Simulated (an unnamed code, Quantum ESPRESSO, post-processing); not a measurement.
# Calculated records

```json
{"subject": "Sn chain with one atom pushed 1.0 Å aside at constant bond length: ballistic transmission", "lattice_ang": [[7.5, 0.0, 0.0], [0.0, 7.5, 0.0], [0.0, 0.0, 29.8735]], "atoms": [["Sn", 0.5, 0.5, 0.0], ["Sn", 0.5, 0.5, 0.0921], ["Sn", 0.5, 0.5, 0.1841], ["Sn", 0.5, 0.5, 0.2762], ["Sn", 0.5, 0.5, 0.3682], ["Sn", 0.6333, 0.5, 0.454], ["Sn", 0.5, 0.5, 0.5397], ["Sn", 0.5, 0.5, 0.6318], ["Sn", 0.5, 0.5, 0.7238], ["Sn", 0.5, 0.5, 0.8159], ["Sn", 0.5, 0.5, 0.9079]], "method": "plane-wave DFT, LDA, GBRV ultrasoft pseudopotentials (and 3 further levels or steps)", "program": "Quantum ESPRESSO 7.5, the unnamed code and post-processing", "settings_of_one_run": "cutoff 34 Ry, smearing, Marzari-Vanderbilt smearing, smearing width 0.01 Ry, SCF threshold 1.00e-7 Ry, gbrv-lda-1.5 potentials, 1×1×3 k-mesh, mpi ranks 4, pools 1, omp threads 1", "notes": "The geometry is as built, not relaxed, and the leads are short.", "results": {"conductance_from_t_at_the_fermi_level_a_cell": "2.81 G₀", "lead_channels_per_spin": "3.00", "the_same_conductance_by_dft": "2.80 G₀"}}
```

Measured cost of this study's runs, whether or not they are used above (LDA, Sn, 11 atoms), on shared hosts:

| program | run | k-mesh | cutoff | hardware | wall time |
| --- | --- | --- | --- | --- | --- |
| unnamed code | SCF and transmission | 1×1×4 | 420 eV | 4 threads of Arm Neoverse V2 | 35 s |

Each time is that of one step. Some steps read the files of earlier runs, which need not all be listed here.

[Logs are printed without paths, hosts, clocks, repeated set-up lines and the standing remarks that a program may print on its own settings, such as how far it seeks lower states.]

[Hosts, paths, dates, database ids (printed as entryN), source tags and the programs' standing remarks are cut or masked in the printed files.]

[Maps of the electrostatic potential energy from the unnamed code leave out the sawtooth potential of an applied field or a dipole correction, so their vacuum need not be flat; planar profiles and work functions include it.]
